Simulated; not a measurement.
# Alpha-Al2Se3 ferroelectric layer monolayer in a perpendicular field, part 2 of 2

Wanted: the out-of-plane response of the alpha-Al2Se3 ferroelectric layer monolayer. A positive field points along +c.

Plane-wave DFT, PBE-D3(BJ), built-in PAW (set soft_1); PAW set soft_1.

So far. Step 2 (Relaxing the slab): The lattice constant a goes from 3.790 to 3.742 Å.

## Step 3: Atoms held, field 0

A sawtooth potential applies the field, turning back in the middle of the vacuum. With the dipole correction the typed value is the field outside the slab. The induced dipole is small, so the SCF threshold is tight.

The cell differs from the one that the last finished run ended in (c 44.212 → 24.254 Å).

Input file input.yaml:

```yaml
crystal:
  lattice:
    - [3.7420420265, 0.0, 0.0]
    - [-1.8710210132, 3.2407034569, 0.0]
    - [0.0, 0.0, 24.254208957]
  atoms:
    - { symbol: Se, position: [0.0, 0.0, 0.3710696158] }
    - { symbol: Al, position: [0.3333333333, 0.6666666667, 0.4181476547] }
    - { symbol: Se, position: [0.3333333333, 0.6666666667, 0.5134500395] }
    - { symbol: Al, position: [0.6666666667, 0.3333333333, 0.578184185] }
    - { symbol: Se, position: [0.0, 0.0, 0.6289303842] }
kpoints:
  mp_grid: { grid: [12, 12, 1] }
  band_path:
    path: [[0, 0, 0], [0.5, 0, 0], [0.33333333, 0.33333333, 0], [0, 0, 0]]
    npoints: 16
hamiltonian:
  xc: pbe
  dispersion: d3bj
  pseudopotentials: { kind: paw, paw: { folder: soft_1 } }
scf:
  occupations: { method: fermi_dirac, width: 0.02585 }
  convergence: { dr2_threshold: 1.0e-10 }
efield:
  axis: 3
  dipole_correction: true
  ramp_position: 0.97
  ramp_width: 0.06
  amplitude: 0
output:
  dos: { projected: true, e_range: [-6, 5] }
  write_potential: true
  write_density: true
  volumetric_format: npy
  elf: true
```

Launch:

```bash
$ dft run input.yaml --threads 2 --pin off --max-ram 3072MiB --backend cpu --events-out ev --progress --plain --runs-dir out
```

Numbers of over 12 decimals in the logs are rounded to 6 here.

The program printed:

```text
[...]
Crystal: 5 atoms, lattice volume = 294.127 Å³
Basis set: ecut = 420 eV, 5793 PW (Γ)
Bands: 33, of which v1, the nominal top of the filled ones, is band 27 counted from 1 (26 counted from 0)
Symmetry: 6 space group operations
[...]
k-points: 19 of 144 (time reversal used)
[...]
SCF iter   1: F=—  HF=-17488.283252 eV  |F-HF|=—  |Δ(HF+E_count)|=         —  Δρ=2.13e-2  dr2=2.49e0  ethr=3.10e-3  p=-0.000 e·Å  D=-7.00e-7 V/Å  ΔV_dip=0.00 eV  dr2_dipole=2.86e-1  V_vac-E_F(+/−)=5.93/5.93 eV  ⟨swp⟩=9.7  Hψ=3264  notcnv=0
efield: sawtooth ramp at fractional position 0.9700 (set: `efield.ramp_position`, or a place that a band, a saddle search or an elastic batch's reference lends), width 0.0600; the density the first Hamiltonian is built on has a dipole p = -0.000 e·Å; the dipole correction subtracts the counter field D = -7.00e-7 V/Å, which shifts the + side's vacuum level by +0.00 eV against the − side's; the planar-averaged density in the ramp window peaks in size at 7.8e-6 e/Å³
[...]
SCF iter   2: F=—  HF=-17487.906505 eV  |F-HF|=—  |Δ(HF+E_count)|=   3.77e-1  Δρ=1.15e-2  dr2=1.53e0  ethr=3.10e-3  p=-0.232 e·Å  D=-1.43e-1 V/Å  ΔV_dip=3.46 eV  dr2_dipole=4.75e-1  V_vac-E_F(+/−)=6.90/3.44 eV  ⟨swp⟩=3.4  Hψ=1075  notcnv=0  defer=25
[...]
SCF iter  14: F=-17487.690466 eV  HF=-17487.690466 eV  |F-HF|=1.46e-11  |Δ(HF+E_count)|=  3.64e-11  Δρ=4.33e-8  dr2=1.44e-11  ethr=1.00e-12  p=-0.120 e·Å  D=-7.39e-2 V/Å  ΔV_dip=1.79 eV  dr2_dipole=1.66e-12  V_vac-E_F(+/−)=5.60/3.80 eV  ⟨swp⟩=1.3  Hψ=1395  notcnv=0
SCF 1 converged in 14 iterations: F = -17487.690466 eV  dr2 = 1.44e-11
[...]
NSCF: frozen V_eff on 49 k-points
efield: sawtooth ramp at fractional position 0.9700 (kept from the solve that this one continues, or follows in the run), width 0.0600; the density the first Hamiltonian is built on has a dipole p = -0.120 e·Å; the dipole correction subtracts the counter field D = -7.39e-2 V/Å, which shifts the + side's vacuum level by +1.79 eV against the − side's; the planar-averaged density in the ramp window peaks in size at 7.8e-6 e/Å³
WARN: The output density's exchange-correlation potential varies sharply where the density is thin. Do not read a vacuum level from v_tot or v_xc, or from such a field of the output density. On a cell that repeats whose density bears no net charge and no dipole along the vacuum's axis use v_es (v_loc + v_h of the components); under efield.dipole_correction with no amplitude use v_es + v_field, which holds any externa [...]
SCF converged after 14 iterations
Free energy (F): -17487.690466 eV
[...]
Internal energy: -17487.690466 eV  (E = F + TS)
E sigma→0 (E₀):  -17487.690466 eV
Fermi energy:    -0.002903 eV
Dipole field:    D = -0.073941 V/Å  (p = -0.120188 e·Å, saw-weighted, corrected)
Work function:   Φ+ = 5.5952 eV   Φ− = 3.8018 eV
Levels:          The Fermi level and band energies are counted from a zero that moves with the ramp; work functions are not
[...]
--- Band table (eV; the first three rows and the last of 19) ---
  k-point 0: bands = [... 23 lower, -1.3129, -1.3129, -0.8781, -0.8781, 1.0107, 2.2977, 3.1921, 3.4230, ... 2 higher]
  k-point 1: bands = [... 23 lower, -1.6898, -1.5101, -1.2200, -0.8320, 1.4279, 2.6559, 3.1473, 3.6362, ... 2 higher]
  k-point 2: bands = [... 23 lower, -2.0714, -1.8820, -1.6592, -0.8551, 1.8862, 2.6336, 3.1155, 3.8621, ... 2 higher]
  k-point 18: bands = [... 23 lower, -3.6704, -3.5029, -2.8352, -1.2639, 1.2845, 2.3779, 3.9106, 3.9429, ... 2 higher]
```

It took 26 s on 2 threads of Arm Neoverse V1, shared host; peak memory 0.61 GiB.

The column dr2 measures how far the density is from self-consistency, as an energy; F and HF (Harris–Foulkes) agree once it is small.

Numbers from this step:

```yaml
gap_on_the_k_mesh: 1.632 eV
dipole_along_the_normal: -0.1202 e·Å
gap_along_the_path: 1.628 eV
smallest_direct_gap_along_the_path: 1.889 eV
step_between_the_vacuum_levels: 1.793 eV
ionisation_energy_upper_face: 6.420 eV
electron_affinity_upper_face: 4.792 eV
ionisation_energy_lower_face: 4.627 eV
gap_the_smaller_of_path_and_mesh: 1.628 eV
```

Running mean over a fixed 2.6 Å (it still follows the layers) of the planar mean; the ramp of the sawtooth is left out. The electron's electrostatic potential energy less the Fermi level by z:

```csv
z (Å),electron's electrostatic potential energy less the Fermi level (eV)
3.0,3.80
3.5,3.80
4.0,3.80
4.5,3.80
5.0,3.80
5.5,3.79
6.0,3.77
6.5,3.65
7.0,3.11
7.5,1.82
8.0,0.229
8.5,-1.90
9.0,-3.48
9.5,-4.44
10.0,-4.02
10.5,-3.11
11.0,-2.05
11.5,-1.40
12.0,-1.34
12.5,-1.84
13.0,-2.54
13.5,-3.21
14.0,-3.50
14.5,-3.16
15.0,-2.25
15.5,-0.840
16.0,1.13
16.5,2.92
17.0,4.32
17.5,5.27
18.0,5.52
18.5,5.58
19.0,5.59
19.5,5.59
20.0,5.60
20.5,5.60
21.0,5.60
```

The density of states has structure finer than the step of the table below, so its rows give means over 0.2 eV, whole bins alone (the curve runs from -6 to 2.79 eV). Peaks (eV: height): -5.06: 13.4, -4.43: 6.09, -3.66: 6.39, -1.73: 9.80, -1.37: 13.1, 1.39: 5.41, 2.35: 6.61.

Density of states against energy, zero at the Fermi level of the run, which the smearing sets inside the gap; means over each step:

| energy (eV) | density of states (states/eV a cell) |
| --- | --- |
| -5.8 | 0.959 |
| -5.6 | 1.16 |
| -5.4 | 1.05 |
| -5.2 | 2.32 |
| -5.0 | 5.95 |
| -4.8 | 2.46 |
| -4.6 | 3.12 |
| -4.4 | 4.28 |
| -4.2 | 3.29 |
| -4.0 | 2.76 |
| -3.8 | 2.69 |
| -3.6 | 3.75 |
| -3.4 | 3.93 |
| -3.2 | 3.61 |
| -3.0 | 3.02 |
| -2.8 | 2.82 |
| -2.6 | 2.39 |
| -2.4 | 2.17 |
| -2.2 | 2.13 |
| -2.0 | 2.48 |
| -1.8 | 4.56 |
| -1.6 | 2.65 |
| -1.4 | 6.18 |
| -1.2 | 2.90 |
| -1.0 | 1.43 |
| -0.8 | 0.603 |
| -0.6 | 0 |
| -0.4 | 0 |
| -0.2 | 0 |
| 0.0 | 0 |
| 0.2 | 0 |
| 0.4 | 0 |
| 0.6 | 0 |
| 0.8 | 0.174 |
| 1.0 | 0.831 |
| 1.2 | 1.26 |
| 1.4 | 3.00 |
| 1.6 | 2.41 |
| 1.8 | 2.49 |
| 2.0 | 3.19 |
| 2.2 | 2.95 |
| 2.4 | 3.45 |
| 2.6 | 2.54 |

Projected DOS per atom over height of the atomic layer and energy from the Fermi level. Layers: Se Al Se Al Se from below.

Values in states/eV, 22 rows by 5 columns, each cell a mean:
```
0.30 0.81 0.31 0.47 0.22
0.49 1.26 0.45 0.47 0.24
0.49 1.10 0.18 0.37 0.17
0.46 1.01 0.09 0.43 0.18
0.16 0.38 0.01 0.13 0.06
0.00 0.00 0.00 0.00 0.00
0.00 0.00 0.00 0.00 0.00
0.00 0.00 0.00 0.00 0.00
0.00 0.00 0.01 0.00 0.01
0.02 0.02 0.50 0.09 0.83
0.11 0.09 1.63 0.11 2.39
0.15 0.13 0.95 0.23 2.26
0.15 0.06 0.77 0.23 0.99
0.21 0.06 0.92 0.32 0.87
0.83 0.10 1.01 0.41 0.69
1.55 0.22 0.90 0.43 0.62
1.64 0.34 0.39 0.29 0.43
1.48 0.44 0.48 0.34 0.51
1.48 0.48 0.67 0.32 0.47
1.16 0.60 1.51 0.60 0.47
0.48 0.21 0.16 0.12 0.12
0.23 0.12 0.26 0.22 0.21
```
Columns: height of the atomic layer (Å) from 9 to 15.3 (not evenly spaced); rows upwards: energy from the Fermi level (eV) from -5.96 to 2.77.

The electronic bands at the labelled points (eV, zero at the Fermi level of the run, which the smearing sets inside the gap):

```csv
point,band 24,band 25,band 26,band 27,band 28,band 29,band 30,band 31
Γ,-1.31,-1.31,-0.88,-0.88,1.01,2.30,3.19,3.43
halfway,-2.67,-2.25,-1.70,-0.98,1.57,2.31,2.88,3.89
M,-3.32,-2.82,-1.71,-1.29,0.80,1.33,1.85,3.65
halfway,-3.50,-3.32,-2.27,-1.36,1.37,2.10,2.88,3.79
K,-3.67,-3.50,-2.83,-1.26,1.29,2.38,3.91,3.95
halfway,-3.51,-2.10,-1.75,-1.47,2.28,2.63,3.34,3.39
Γ,-1.31,-1.31,-0.88,-0.88,1.01,2.30,3.19,3.43
```

Electrostatic potential energy in the ca plane at fractional y = 0.667, with atoms of Al and Se within 0.2 Å of it. With pseudopotentials it is smooth inside the atoms' cores, unlike the true potential.

Ten even steps from '0' (-17 eV) to '9' (5 eV), each cell a mean:
```
99999999999999999987556778889988765666678999
99999999999999999986556788899998765555578999
99999999999999999987666777888888766666678999
99999999999999999988765445787655777777889999
99999999999999999998752001563000378888999999
99999999999999999998730461240373058899999999
99999999999999999998620892130696058899999999
99999999999999999998740340240262068899999999
99999999999999999998763002564101478888899999
99999999999999999988766556788766777777789999
```
Columns run along c (16.0 Å, from fractional 0.06 to 0.72 of the cell; values clipped at the 3rd and 97th percentile), rows up along a (3.7 Å). Atoms in or near the plane, at fractional coordinates: Al at (0.42, 0.33), Se at (0.51, 0.33).

Valence density in the ca plane at fractional y = 0.667, with atoms of Al and Se within 0.2 Å of it. It is the smooth field of the valence electrons, not physical close to the nuclei.

Ten steps, logarithmic in the rise over the least value, from '0' (0 e/Å³) to '9' (43 e/Å³), each cell a mean:
```
00000000000000000000111000000000000111110000
00000000000000000000111000000000000111110000
00000000000000000000111000000000000111100000
00000000000000000000011000000111100000000000
00000000000000000000000000011232110000000000
00000000000000000000000000112685210000000000
00000000000000000000000000113797210000000000
00000000000000000000000000112575210000000000
00000000000000000000000000011222100000000000
00000000000000000000011000000111000001000000
```
Columns run along c (16.0 Å, from fractional 0.06 to 0.72 of the cell), rows up along a (3.7 Å). Atoms in or near the plane, at fractional coordinates: Al at (0.42, 0.33), Se at (0.51, 0.33).

ELF in the ca plane at fractional y = 0.667, with atoms of Al and Se within 0.2 Å of it. It is the smooth field of the valence electrons, not physical close to the nuclei.

Ten even steps from '0' (0.00) to '9' (0.87), each cell a mean:
```
00000000000000013577787742112333335899887531
00000000000000013678877641000111236999988642
00000000000000013567788752113455435898887531
00000000000000001245678753457888743466654310
00000000000000000012466523788889852122221000
00000000000000000001232103998536862000000000
00000000000000000000120132998314762000000000
00000000000000000001243103998647862000000000
00000000000000000123467633788889852233322100
00000000000000001346778753356788633577665320
```
Columns run along c (16.0 Å, from fractional 0.06 to 0.72 of the cell), rows up along a (3.7 Å). Atoms in or near the plane, at fractional coordinates: Al at (0.42, 0.33), Se at (0.51, 0.33).

The gap is 1.63 eV, with the valence edge 6.42 eV and the conduction edge 4.79 eV under the upper vacuum level.

## Step 4: Atoms held, field 0.1 V/Å

input.yaml, as its differences from that of step 3:

```diff
@@ -26,7 +26,6 @@
   dipole_correction: true
-  ramp_position: 0.97
-  ramp_width: 0.06
-  amplitude: 0
+  ramp_position: 0.9546
+  ramp_width: 0.0907
+  amplitude: 0.1
 output:
-  dos: { projected: true, e_range: [-6, 5] }
   write_potential: true
@@ -34,2 +33 @@
   volumetric_format: npy
-  elf: true
```

The program printed:

```text
[...]
Crystal: 5 atoms, lattice volume = 294.127 Å³
Basis set: ecut = 420 eV, 5793 PW (Γ)
Bands: 33, of which v1, the nominal top of the filled ones, is band 27 counted from 1 (26 counted from 0)
Symmetry: 6 space group operations
[...]
k-points: 19 of 144 (time reversal used)
[...]
k-point 0: bands = [... 23 lower, -1.3049, -1.3049, -0.8557, -0.8557, 0.9812, 2.2986, 3.0805, 3.3175, ... 2 higher]
  k-point 1: bands = [... 23 lower, -1.6729, -1.4993, -1.2006, -0.8125, 1.3964, 2.6493, 3.0645, 3.4661, ... 2 higher]
  k-point 2: bands = [... 23 lower, -2.0580, -1.8694, -1.6369, -0.8376, 1.8547, 2.6212, 3.0906, 3.6378, ... 2 higher]
  k-point 18: bands = [... 23 lower, -3.6560, -3.5223, -2.8193, -1.2411, 1.2773, 2.3602, 3.9109, 3.9327, ... 2 higher]
[key lines of the parts left out:]
SCF converged after 13 iterations
Free energy (F): -17487.681128 eV
Fermi energy:    -0.001131 eV
Dipole field:    D = -0.040962 V/Å  (p = -0.066581 e·Å, saw-weighted, corrected)
```

Wall time 24 s (2 threads); peak memory 0.53 GiB.

The dipole is -0.0666 e·Å, 0.0536 e·Å from its value without field, and the gap 1.594 eV.

## Step 5: Single point, field -0.1 V/Å

input.yaml, as its differences from that of step 4:

```diff
@@ -28,3 +28,3 @@
   ramp_width: 0.0907
-  amplitude: 0.1
+  amplitude: -0.1
 output:
```

The program printed:

```text
[...]
Crystal: 5 atoms, lattice volume = 294.127 Å³
Basis set: ecut = 420 eV, 5793 PW (Γ)
Bands: 33, of which v1, the nominal top of the filled ones, is band 27 counted from 1 (26 counted from 0)
Symmetry: 6 space group operations
[...]
k-points: 19 of 144 (time reversal used)
[...]
k-point 0: bands = [... 23 lower, -1.3219, -1.3219, -0.9012, -0.9012, 1.0388, 2.2927, 3.2034, 3.5858, ... 2 higher]
  k-point 1: bands = [... 23 lower, -1.7075, -1.5220, -1.2399, -0.8521, 1.4572, 2.6552, 3.1961, 3.6823, ... 2 higher]
  k-point 2: bands = [... 23 lower, -2.0853, -1.8956, -1.6823, -0.8732, 1.9155, 2.6407, 3.1311, 4.0316, ... 2 higher]
  k-point 18: bands = [... 23 lower, -3.6856, -3.4835, -2.8518, -1.2874, 1.2908, 2.3947, 3.9094, 3.9520, ... 2 higher]
[key lines of the parts left out:]
SCF converged after 13 iterations
Free energy (F): -17487.705164 eV
Fermi energy:    -0.005640 eV
Dipole field:    D = -0.106899 V/Å  (p = -0.173759 e·Å, saw-weighted, corrected)
```

Wall time 24 s (2 threads); peak memory 0.53 GiB.

The dipole is -0.174 e·Å, -0.0536 e·Å from its value without field, and the gap 1.661 eV.

## Step 6: Response, atoms held

This step: plane-wave DFT, PBE-D3(BJ), built-in PAW (set soft_1); response to a field along the normal, atoms held; PAW set soft_1.

The dipoles give the slope, and the difference of two potentials shows where the field is screened.

This step gave:

```
equivalent conductor thickness p/(ε₀AE) : 7.996 Å
distance between the outer atoms        : 6.254 Å
```

Dipole of the cell against applied field:

```csv
applied field (V/Å),dipole of the cell (e·Å)
-0.1000,-0.174
0.0000,-0.120
0.1000,-0.0666
```

Local field over the applied field, running mean. From the potentials at -0.1 and 0.1 V/Å; running mean over 2.5 Å. The local field over applied field by z:

z (Å), local field over applied field and a bar:
```
      4.5      0.999 ##############################
      5.0      0.996 ##############################
      5.5      0.987 ##############################
      6.0      0.964 #############################
      6.5      0.908 ###########################
      7.0      0.796 ########################
      7.5      0.635 ##################
      8.0      0.458 #############
      8.5      0.286 #######
      9.0      0.166 ###
      9.5      0.127 ##
     10.0      0.128 ##
     10.5      0.128 ##
     11.0      0.128 ##
     11.5      0.103 #
     12.0      0.063 
     12.5      0.058 
     13.0      0.070 
     13.5      0.070 
     14.0      0.080 #
     14.5      0.095 #
     15.0      0.123 ##
     15.5      0.214 #####
     16.0      0.373 ##########
     16.5      0.552 ################
     17.0      0.724 #####################
     17.5      0.863 ##########################
     18.0      0.944 ############################
     18.5      0.980 #############################
     19.0      0.993 ##############################
     19.5      0.998 ##############################
     20.0      0.999 ##############################
```

The induced electron density oscillates, so the rows of the table below give means over windows of 1 Å about each position, cut where the curve ends. Its maxima inside the range that stand out by 2 % of the span (Å: e/Å³ per V/Å): 7.9: 0.00359, 11.0: 0.00156, 12.3: 5.5e-4, 14.1: 0.00164. Its minima: 10.1: -0.00199, 11.9: 2.5e-4, 13.2: -0.00177, 16.3: -0.00360.

Electrons, planar mean, per unit field. Induced electron density against z; means over each step:

```
z (Å)  induced electron density (e/Å³ per V/Å)
    5                                   2.2e-5
    6                                   2.0e-4
    7                                  0.00131
    8                                  0.00303
    9                                   8.4e-4
   10                                 -0.00127
   11                                  0.00101
   12                                   4.4e-4
   13                                 -0.00101
   14                                   8.4e-4
   15                                  -5.3e-4
   16                                 -0.00267
   17                                 -0.00187
   18                                  -3.2e-4
   19                                  -3.6e-5
   20                                  -4.1e-6
```

The smaller of the gaps on the path and on the k-mesh, counted as 0 under 0.03 eV. Gap against applied field:

```
applied field (V/Å)  gap (eV)
            -0.1000      1.66
             0.0000      1.63
             0.1000      1.59
```

By hand: between -0.1 and 0.1 V/Å the dipole changes by 0.1072 e·Å, a slope of 0.5359 e·Å²/V. A perfect conductor of thickness t has p = ε₀AEt, so t = 180.95 × 0.5359 / 12.127 = 8.00 Å (e/ε₀ = 180.95 V·Å, A in Å²).

The induced dipole is that of a conductor 8.00 Å thick.

## Step 7: Outcome

* gap without field: 1.63 eV
* ionisation energy, upper face: 6.42 eV
* electron affinity, upper face: 4.79 eV
* step between the vacuum levels: 1.79 eV
* equivalent conductor thickness, atoms held: 8.00 Å

**Reading.** The induced dipole equals that of a perfect conductor 8.00 Å thick, while the outer atoms lie 6.25 Å apart; an out-of-plane ε follows only once a thickness t is chosen, by 1 − 1/ε = 8.00 Å / t. The two faces differ: the vacuum level above lies 1.79 eV higher than the one below. The gap goes from 1.63 eV to 1.66 eV at -0.1 V/Å. Semilocal functionals give gaps that are too small, and excitons are not included. Spin-orbit coupling is left out.

[Logs are printed without paths, hosts, clocks, repeated set-up lines and the standing remarks that a program may print on its own settings, such as how far it seeks lower states.]

[Hosts, paths, dates, database ids (printed as entryN), source tags and the programs' standing remarks are cut or masked in the printed files.]

[Maps of the electrostatic potential energy from the program leave out the sawtooth potential of an applied field or a dipole correction, so their vacuum need not be flat; planar profiles and work functions include it.]

[The density of states shown here was stored with 400 of the rows of the run's finer table, so its peaks can read low, often by over a quarter, or be missed, and its means over a window can be off by a tenth or more.]
